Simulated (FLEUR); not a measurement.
**Magnetic state of Ni3Pt from several starts**

Does Ni3Pt prefer parallel or opposed moments?

Program: FLEUR MaX-R8.1. Level of theory: PBEsol; all-electron FLAPW, Dirac cores, scalar-relativistic bands. Results are calculated unless marked as measured.

## 1. The structure

The structure is cubic, space group Pm-3m (No. 221). Conventional cell: a = 3.625 Å, b = 3.625 Å, c = 3.625 Å, α = 90.00°, β = 90.00°, γ = 90.00°. Ni has 8 Ni at 2.56 Å and 4 Pt at 2.56 Å nearest. Pt has 12 Ni at 2.56 Å nearest. Farther neighbours are not listed.

As a file:

```xyz
4
Lattice="3.6246 0.0000 0.0000 0.0000 3.6246 0.0000 0.0000 0.0000 3.6246" Properties=species:S:1:pos:R:3 pbc="T T T"
Ni    1.8123    0.0000    1.8123
Ni    0.0000    1.8123    1.8123
Ni    1.8123    1.8123    0.0000
Pt    0.0000    0.0000    0.0000
```

The cell comes from a database of computed structures and need not be the stable phase.

## 2. Start 1: ferro +++

The parallel start is the test of whether parallel moments hold.

inpgen writes inp.xml from crystal.txt; cutoffs, mixing, functional, smearing and local orbitals are then set in the file. The k list default-1 (kpts.xml, not shown) is a Γ-centred 8×8×8 mesh; where the ranks do not divide the number of points, some are split in two of half the weight.

Contents of inp.xml:

```
<?xml version="1.0" encoding="UTF-8" standalone="no"?>
<fleurInput fleurInputVersion="0.39">
   <comment>
      Ni3Pt
   </comment>
   <calculationSetup>
      <cutoffs Kmax="3.6" Gmax="10.8" GmaxXC="10.8" numbands="0"/>
      <scfLoop itmax="90" minDistance="0.00002" maxIterBroyd="15" imix="Anderson" alpha="0.05" precondParam="0.0" spinf="2.0" sdNocoIR="T"/>
      <coreElectrons ctail="T" frcor="F" kcrel="1" coretail_lmax="0"/>
      <xcFunctional name="PBEs" relativisticCorrections="F"/>
      <magnetism jspins="2"/>
      <soc l_soc="F" theta="0.0" phi="0.0" spav="F"/>
      <expertModes spex="0" secvar="F"/>
      <geometryOptimization l_f="F" forcealpha="1.0" forcemix="BFGS" epsdisp="0.00001" epsforce="0.00001"/>
      <ldaU l_linMix="F" mixParam="0.05" spinf="1.0"/>
   </calculationSetup>
   <cell>
      <bzIntegration valenceElectrons="70.0" mode="hist" fermiSmearingEnergy="0.00183747">
         <kPointListSelection listName="default-1"/>
         <xi:include xmlns:xi="http://www.w3.org/2001/XInclude" href="kpts.xml"> </xi:include>
      </bzIntegration>
      <xi:include xmlns:xi="http://www.w3.org/2001/XInclude" href="sym.xml"> </xi:include>
      <bulkLattice scale="1.0">
         <bravaisMatrix>
            <row-1>    6.8494385534205611     0.0000000000000000     0.0000000000000000</row-1>
            <row-2>    0.0000000000000000     6.8494385534205611     0.0000000000000000</row-2>
            <row-3>    0.0000000000000000     0.0000000000000000     6.8494385534205611</row-3>
         </bravaisMatrix>
      </bulkLattice>
   </cell>
   <atomSpecies>
      <species name="Nickel (Ni1.000" element="Ni" atomicNumber="28">
         <mtSphere radius="2.36" gridPoints="781" logIncrement="0.016"/>
         <atomicCutoffs lmax="8" lnonsphr="6"/>
         <electronConfig flipSpins="F">
            <coreConfig>(1s1/2) (2s1/2) (2p1/2) (2p3/2)</coreConfig>
            <valenceConfig>(3s1/2) (3p1/2) (3p3/2) (4s1/2) (3d3/2) (3d5/2)</valenceConfig>
            <stateOccupation state="(3d3/2)" spinUp="1.6" spinDown="1.6"/>
            <stateOccupation state="(3d5/2)" spinUp="2.9" spinDown="1.9"/>
         </electronConfig>
         <energyParameters s="4" p="4" d="3" f="4"/>
         <lo type="SCLO" l="0" n="3" eDeriv="0"/>
         <lo type="SCLO" l="1" n="3" eDeriv="0"/>
      </species>
      <species name="Platinum (Pt)" element="Pt" atomicNumber="78">
         <mtSphere radius="2.36" gridPoints="781" logIncrement="0.017"/>
         <atomicCutoffs lmax="8" lnonsphr="6"/>
         <electronConfig flipSpins="F">
            <coreConfig>(1s1/2) (2s1/2) (2p1/2) (2p3/2) (3s1/2) (3p1/2) (3p3/2) (4s1/2) (3d3/2) (3d5/2) (4p1/2) (4p3/2) (5s1/2) (4d3/2) (4d5/2) (4f5/2) (4f7/2)</coreConfig>
            <valenceConfig>(5p1/2) (5p3/2) (6s1/2) (5d3/2) (5d5/2)</valenceConfig>
            <stateOccupation state="(6s1/2)" spinUp="0.500000" spinDown="0.500000"/>
            <stateOccupation state="(5d3/2)" spinUp="1.800000" spinDown="1.800000"/>
            <stateOccupation state="(5d5/2)" spinUp="2.700000" spinDown="2.700000"/>
         </electronConfig>
         <energyParameters s="6" p="6" d="5" f="5"/>
         <lo type="SCLO" l="1" n="5" eDeriv="0"/>
      </species>
   </atomSpecies>
   <atomGroups>
      <atomGroup species="Nickel (Ni1.000">
         <relPos label="                   1">1.000/2.000 .0000000000 1.000/2.000</relPos>
         <relPos label="                   2">.0000000000 1.000/2.000 1.000/2.000</relPos>
         <relPos label="                   3">1.000/2.000 1.000/2.000 .0000000000</relPos>
         <force calculate="T" relaxXYZ="TTT"/>
      </atomGroup>
      <atomGroup species="Platinum (Pt)">
         <relPos label="                   4">.0000000000 .0000000000 .0000000000</relPos>
         <force calculate="T" relaxXYZ="TTT"/>
      </atomGroup>
   </atomGroups>
   <output dos="F" band="F" slice="F">
      <bandDOS minEnergy="-.5*Htr" maxEnergy="0.5*Htr" sigma="0.015" storeEVData="T"/>
      <plotting iplot="0" polar="F">
         <plot TwoD="T" vec1="  1.0  0.0  0.0" vec2="  0.0  1.0  0.0" vec3="  0.0  0.0  1.0" zero="  0.0  0.0  0.0" file="plot"/>
      </plotting>
      <moessbauerParams electricFieldGradient="F" isomerShift="T" coreHyperfine="T" valenceHyperfine="T"/>
   </output>
</fleurInput>
```

Contents of crystal.txt:

```
Ni3Pt
&input film=F cartesian=F /
3.62456679000  0.00000000000  0.00000000000
0.00000000000  3.62456679000  0.00000000000
0.00000000000  0.00000000000  3.62456679000
1.8897261246
1.0 1.0 1.0

4
28 0.50000000000  0.00000000000  0.50000000000 : 1.000
28 0.00000000000  0.50000000000  0.50000000000 : 1.000
28 0.50000000000  0.50000000000  0.00000000000 : 1.000
78 0.00000000000  0.00000000000  0.00000000000

&kpt div1=8 div2=8 div3=8 gamma=T /
```

Command:

```console
$ OMP_NUM_THREADS=1 inpgen -f crystal.txt > inpgen.log  # inp.xml is then edited as shown
$ OMP_NUM_THREADS=1 mpirun -n 4 fleur_MPI > fleur.log
```

Log:

```text
Welcome to FLEUR        (www.flapw.de)
      MaX-Release 8.1          (www.max-centre.eu)

 ========== k-point set info ==========
 Selected k-point list: default-1
 k-point list type: mesh
 0 x 0 x 0
 Number of k points: 36

 ------------Calculation Setup---------------------------
 Number of MPI-tasks      :            4
 Number of PE/node        :            4
 Number of OMP-threads    :            1
 k-points in parallel     :            4
 pe's per k-point         :            1
 No of k-point loops      :            9
 Eigenvalue solver        :       lapack
 Number of basis functions:          304
 Approximate size of matrices (H+S) per k-point:         0.001 GB
 --------------------------------------------------------
 [... lines of the core solver left out ...]
 Iteration:     1   Distance:      41.09912942 me/bohr^3
 [... lines of the core solver left out ...]
 Iteration:     2   Distance:      20.07654748 me/bohr^3
 [... lines of the core solver left out ...]
[... rest left out ...]

--- out.xml (last complete iteration) ---
<iteration numberForCurrentRun="   27" overallNumber="   27">
         <energyParameters units="Htr">
            <atomicEP atomType="1" spin="1" branch="4s" branchLowest="-3.42" branchHighest="1.57" value="0.2402382051"/>
            <atomicEP atomType="1" spin="1" branch="4p" branchLowest="-1.96" branchHighest="2.14" value="0.3836609694"/>
            <atomicEP atomType="1" spin="1" branch="3d" branchLowest="-9.99" branchHighest="0.39" value="0.3009783366"/>
            <atomicEP atomType="1" spin="1" branch="4f" branchLowest="-9.99" branchHighest="3.52" value="0.7058162353"/>
            <loAtomicEP atomType="1" spin="1" branch="3s" branchLowest="-35.38" branchHighest="-3.42" value="-3.4175659562"/>
            <loAtomicEP atomType="1" spin="1" branch="3p" branchLowest="-30.35" branchHighest="-1.96" value="-1.9677460928"/>
            <atomicEP atomType="2" spin="1" branch="6s" branchLowest="-3.24" branchHighest="1.88" value="0.1479707393"/>
            <atomicEP atomType="2" spin="1" branch="6p" branchLowest="-1.52" branchHighest="2.92" value="0.3054319062"/>
            <atomicEP atomType="2" spin="1" branch="5d" branchLowest="-10.76" branchHighest="0.58" value="0.2476298288"/>
            <atomicEP atomType="2" spin="1" branch="5f" branchLowest="-2.09" branchHighest="2.75" value="0.5923189897"/>
            <loAtomicEP atomType="2" spin="1" branch="5p" branchLowest="-18.56" branchHighest="-1.52" value="-1.6063926042"/>
            <atomicEP atomType="1" spin="2" branch="4s" branchLowest="-3.38" branchHighest="1.58" value="0.2361239735"/>
            <atomicEP atomType="1" spin="2" branch="4p" branchLowest="-1.93" branchHighest="2.16" value="0.3774953133"/>
            <atomicEP atomType="1" spin="2" branch="3d" branchLowest="-9.99" branchHighest="0.42" value="0.3235456509"/>
            <atomicEP atomType="1" spin="2" branch="4f" branchLowest="-9.99" branchHighest="3.53" value="0.6982830690"/>
            <loAtomicEP atomType="1" spin="2" branch="3s" branchLowest="-35.36" branchHighest="-3.38" value="-3.3865223220"/>
            <loAtomicEP atomType="1" spin="2" branch="3p" branchLowest="-30.34" branchHighest="-1.93" value="-1.9375327607"/>
            <atomicEP atomType="2" spin="2" branch="6s" branchLowest="-3.23" branchHighest="1.89" value="0.1488134251"/>
            <atomicEP atomType="2" spin="2" branch="6p" branchLowest="-1.51" branchHighest="2.93" value="0.3051492831"/>
            <atomicEP atomType="2" spin="2" branch="5d" branchLowest="-10.76" branchHighest="0.59" value="0.2538691984"/>
            <atomicEP atomType="2" spin="2" branch="5f" branchLowest="-2.09" branchHighest="2.76" value="0.5917317726"/>
            <loAtomicEP atomType="2" spin="2" branch="5p" branchLowest="-18.56" branchHighest="-1.51" value="-1.5975345349"/>
         </energyParameters>
         <bandgap value="0.0101853814" units="eV"/>
         <sumValenceSingleParticleEnergies value="-53.6706532289" units="Htr"/>
         <FermiEnergy value="0.3791524401" units="Htr"/>
         <valenceDensity>
            <mtCharges spin="1">
               <mtCharge atomType="1" total="8.9907745" s="1.2298787" p="3.2281779" d="4.5054886" f="0.0201491"/>
               <mtCharge atomType="2" total="7.2173362" s="0.2387923" p="3.1405150" d="3.8125778" f="0.0200756"/>
            </mtCharges>
            <mtCharges spin="2">
               <mtCharge atomType="1" total="8.3129790" s="1.2327860" p="3.2420706" d="3.8108537" f="0.0204591"/>
               <mtCharge atomType="2" total="6.8766066" s="0.2418252" p="3.1540440" d="3.4544811" f="0.0209951"/>
            </mtCharges>
            <spinDependentCharge spin="1" total="36.1479753" interstitial="1.9583154" mtSpheres="34.1896598"/>
            <spinDependentCharge spin="2" total="33.8520247" interstitial="2.0364810" mtSpheres="31.8155437"/>
            <totalCharge value="70.0000000000"/>
         </valenceDensity>
         <allElectronCharges>
            <spinDependentCharge spin="1" total="82.1479857" interstitial="1.9593429" mtSpheres="80.1886428"/>
            <spinDependentCharge spin="2" total="79.8520143" interstitial="2.0375064" mtSpheres="77.8145079"/>
            <totalCharge value="161.9999999860"/>
         </allElectronCharges>
         <magneticMomentsInMTSpheres units="muBohr">
            <globalMagMoment atomType="1" vec="0.00000   0.00000   0.67780"/>
            <localMagMoment atomType="1" vec="0.00000   0.00000   0.67780"/>
            <globalMagMoment atomType="2" vec="0.00000   0.00000   0.34074"/>
            <localMagMoment atomType="2" vec="0.00000   0.00000   0.34074"/>
         </magneticMomentsInMTSpheres>
         <moessbauerParams unitsHFF="kG" unitsIS="e/bohr^3" unitsEFG="Htr/bohr^2">
            <coreHyperfineField atomType="1" hffTotal="-219.21318" isTotal="19392.45563">
               <shell n="1" l="0" hff="-4.95516" isomerShift="17679.72823"/>
               <shell n="2" l="0" hff="-215.01181" isomerShift="1701.68915"/>
               <shell n="2" l="1" hff="0.75378" isomerShift="11.03825"/>
            </coreHyperfineField>
            <coreHyperfineField atomType="2" hffTotal="-350.19154" isTotal="2125766.78093">
               <shell n="1" l="0" hff="-3.08223" isomerShift="1762144.12238"/>
               <shell n="2" l="0" hff="-39.70651" isomerShift="261752.35304"/>
               <shell n="2" l="1" hff="2.70896" isomerShift="18248.68534"/>
               <shell n="3" l="0" hff="-0.47919" isomerShift="59707.12721"/>
               <shell n="3" l="1" hff="-2.43817" isomerShift="4664.28517"/>
               <shell n="4" l="0" hff="40.46315" isomerShift="15118.51993"/>
               <shell n="3" l="2" hff="-0.12388" isomerShift="0.00190"/>
               <shell n="4" l="1" hff="-2.68350" isomerShift="1161.15009"/>
               <shell n="5" l="0" hff="-344.31321" isomerShift="2970.53537"/>
               <shell n="4" l="2" hff="-0.31802" isomerShift="0.00050"/>
               <shell n="4" l="3" hff="-0.21893" isomerShift="0.00000"/>
            </coreHyperfineField>
            <isomerShift atomType="1" nucleusRadius="0.0000918" averageDensity="19649.75557"/>
            <isomerShift atomType="2" nucleusRadius="0.0001370" averageDensity="2125909.44019"/>
         </moessbauerParams>
         <totalEnergy value="   -23000.2554454473" units="Htr">
            <sumOfEigenvalues value="   -13937.8926300418">
               <coreElectrons value="-13884.2219768129"/>
               <valenceElectrons value="-53.6706532289"/>
            </sumOfEigenvalues>
            <densityCoulombPotentialIntegral value="-38962.6954311969"/>
            <densityEffectivePotentialIntegral value="-39671.4599106467"/>
            <chargeDenXCDenIntegral value="-539.0119514543"/>
            <FockExchangeEnergyValence value="0.0000000000"/>
            <FockExchangeEnergyCore value="0.0000000000"/>
            <atomTypeDependentContributions atomType="1">
               <electronNucleiInteractionDifferentMTs value="5475.7895579002"/>
               <MadelungTerm value="-28.8404115016"/>
            </atomTypeDependentContributions>
            <atomTypeDependentContributions atomType="2">
               <electronNucleiInteractionDifferentMTs value="23164.7880241627"/>
               <MadelungTerm value="-44.0450654350"/>
            </atomTypeDependentContributions>
            <tkbTimesEntropy value="0.0019591840"/>
            <freeEnergy value="-23000.2574046313"/>
            <extrapolationTo0K value="-23000.2564250393"/>
         </totalEnergy>
         <densityConvergence units="me/bohr^3">
            <chargeDensity spin="1" distance="0.0000027611"/>
            <chargeDensity spin="2" distance="0.0000080999"/>
            <overallChargeDensity distance="0.0000080519"/>
            <spinDensity distance="0.0000090350"/>
         </densityConvergence>
      </iteration>
```

It took 50 s on 4 MPI ranks of Arm Neoverse N1, shared host; peak memory 0.22 GiB.

Spin moment in the muffin-tin sphere by atom:

| atom | spin moment in the muffin-tin sphere (μB) |
| --- | --- |
| Ni1 | 0.678 |
| Ni2 | 0.678 |
| Ni3 | 0.678 |
| Pt4 | 0.341 |

Read from the output:

- free energy: -625868.8880 eV
- program's band gap on this mesh (in a metal only a level spacing): 0.01019 eV
- magnetization: 2.296 μB
- final state: ferromagnetic

After 27 cycles the largest moment stands at 0.678 μB.

## 3. Start 2: ferri ++-

Reversing part of the moments tests the sign of the couplings between them.

inp.xml, as its differences from that of step 2:

```diff
@@ -44,2 +44,15 @@
       </species>
+      <species name="Nickel (Ni-1.000" element="Ni" atomicNumber="28">
+         <mtSphere radius="2.36" gridPoints="781" logIncrement="0.016"/>
+         <atomicCutoffs lmax="8" lnonsphr="6"/>
+         <electronConfig flipSpins="F">
+            <coreConfig>(1s1/2) (2s1/2) (2p1/2) (2p3/2)</coreConfig>
+            <valenceConfig>(3s1/2) (3p1/2) (3p3/2) (4s1/2) (3d3/2) (3d5/2)</valenceConfig>
+            <stateOccupation state="(3d3/2)" spinUp="1.6" spinDown="1.6"/>
+            <stateOccupation state="(3d5/2)" spinUp="1.9" spinDown="2.9"/>
+         </electronConfig>
+         <energyParameters s="4" p="4" d="3" f="4"/>
+         <lo type="SCLO" l="0" n="3" eDeriv="0"/>
+         <lo type="SCLO" l="1" n="3" eDeriv="0"/>
+      </species>
       <species name="Platinum (Pt)" element="Pt" atomicNumber="78">
@@ -62,2 +75,5 @@
          <relPos label="                   2">.0000000000 1.000/2.000 1.000/2.000</relPos>
+         <force calculate="T" relaxXYZ="TTT"/>
+      </atomGroup>
+      <atomGroup species="Nickel (Ni-1.000">
          <relPos label="                   3">1.000/2.000 1.000/2.000 .0000000000</relPos>
```

crystal.txt, as its differences from that of step 2:

```diff
@@ -11,3 +11,3 @@
 28 0.00000000000  0.50000000000  0.50000000000 : 1.000
-28 0.50000000000  0.50000000000  0.00000000000 : 1.000
+28 0.50000000000  0.50000000000  0.00000000000 : -1.000
 78 0.00000000000  0.00000000000  0.00000000000
```

Log:

```text
[banner, memory and clock lines left out]
Welcome to FLEUR        (www.flapw.de)
      MaX-Release 8.1          (www.max-centre.eu)

 ========== k-point set info ==========
 Selected k-point list: default-1
 k-point list type: mesh
 0 x 0 x 0
 Number of k points: 76

 ------------Calculation Setup---------------------------
 Number of PE/node        :            4
 Number of OMP-threads    :            1
 k-points in parallel     :            4
 pe's per k-point         :            1
 No of k-point loops      :           19
 Eigenvalue solver        :       lapack
 Number of basis functions:          304
 Approximate size of matrices (H+S) per k-point:         0.001 GB
 [... lines of the core solver left out ...]
 Iteration:     1   Distance:      41.79055581 me/bohr^3
 [... lines of the core solver left out ...]
 Iteration:     2   Distance:      20.30950602 me/bohr^3
 [... lines of the core solver left out ...]
[... rest left out ...]

--- out.xml (last complete iteration) ---
<iteration numberForCurrentRun="   38" overallNumber="   38">
         [... left out ...]
         <bandgap value="0.0101855320" units="eV"/>
         <sumValenceSingleParticleEnergies value="-53.6706535625" units="Htr"/>
         <FermiEnergy value="0.3791524237" units="Htr"/>
         <valenceDensity>
            <mtCharges spin="1">
               <mtCharge atomType="1" total="8.9907744" s="1.2298787" p="3.2281780" d="4.5054884" f="0.0201491"/>
               <mtCharge atomType="2" total="8.9907744" s="1.2298788" p="3.2281779" d="4.5054885" f="0.0201491"/>
               <mtCharge atomType="3" total="7.2173361" s="0.2387921" p="3.1405148" d="3.8125779" f="0.0200756"/>
            </mtCharges>
            <mtCharges spin="2">
               <mtCharge atomType="1" total="8.3129791" s="1.2327860" p="3.2420707" d="3.8108537" f="0.0204591"/>
               <mtCharge atomType="2" total="8.3129790" s="1.2327860" p="3.2420705" d="3.8108540" f="0.0204591"/>
               <mtCharge atomType="3" total="6.8766066" s="0.2418250" p="3.1540438" d="3.4544815" f="0.0209951"/>
            </mtCharges>
            <spinDependentCharge spin="1" total="36.1479750" interstitial="1.9583158" mtSpheres="34.1896592"/>
            <spinDependentCharge spin="2" total="33.8520250" interstitial="2.0364812" mtSpheres="31.8155438"/>
            <totalCharge value="70.0000000000"/>
         </valenceDensity>
         [... left out ...]
         <magneticMomentsInMTSpheres units="muBohr">
            <globalMagMoment atomType="1" vec="0.00000   0.00000   0.67780"/>
            <localMagMoment atomType="1" vec="0.00000   0.00000   0.67780"/>
            <globalMagMoment atomType="2" vec="0.00000   0.00000   0.67780"/>
            <localMagMoment atomType="2" vec="0.00000   0.00000   0.67780"/>
            <globalMagMoment atomType="3" vec="0.00000   0.00000   0.34074"/>
            <localMagMoment atomType="3" vec="0.00000   0.00000   0.34074"/>
         </magneticMomentsInMTSpheres>
         [... left out ...]
         <totalEnergy value="   -23000.2554454007" units="Htr">
            <sumOfEigenvalues value="   -13937.8926296023">
               <coreElectrons value="-13884.2219760398"/>
               <valenceElectrons value="-53.6706535625"/>
            </sumOfEigenvalues>
            <densityCoulombPotentialIntegral value="-38962.6954299062"/>
            <densityEffectivePotentialIntegral value="-39671.4599089542"/>
            <chargeDenXCDenIntegral value="-539.0119514187"/>
            <FockExchangeEnergyValence value="0.0000000000"/>
            <FockExchangeEnergyCore value="0.0000000000"/>
         [... left out ...]
            <tkbTimesEntropy value="0.0019591844"/>
            <freeEnergy value="-23000.2574045852"/>
            <extrapolationTo0K value="-23000.2564249929"/>
         </totalEnergy>
         <densityConvergence units="me/bohr^3">
            <chargeDensity spin="1" distance="0.0000082948"/>
            <chargeDensity spin="2" distance="0.0000127661"/>
            <overallChargeDensity distance="0.0000110160"/>
            <spinDensity distance="0.0000184987"/>
         </densityConvergence>
      </iteration>
```

It took 2 min on 4 MPI ranks; peak memory 0.28 GiB; 7.9 min of CPU time.

Spin moment in the muffin-tin sphere by atom:

| atom | spin moment in the muffin-tin sphere (μB) |
| --- | --- |
| Ni1 | 0.678 |
| Ni2 | 0.678 |
| Ni3 | 0.678 |
| Pt4 | 0.341 |

Numbers from this step:

* free energy: -625868.8880 eV
* program's band gap on this mesh (in a metal only a level spacing): 0.01019 eV
* magnetization: 2.296 μB
* final state: ferromagnetic

The typed pattern was not kept: a seeded moment turned or collapsed.

It lies level with the first start, and its largest moment is 0.678 μB against 0.678 μB.

(Part 1 of 2 ends here.)

[Logs and program files are shortened in this print: banners, set-up blocks, solver, clock and traceback lines can be left out without a mark of their own.]

[Logs are printed without paths, hosts, clocks, repeated set-up lines and the standing remarks that a program may print on its own settings, such as how far it seeks lower states.]

[Hosts, paths, dates, database ids (printed as entryN), source tags and the programs' standing remarks are cut or masked in the printed files.]

[Where a cell is said to come from a database of computed structures, the database is the Materials Project.]
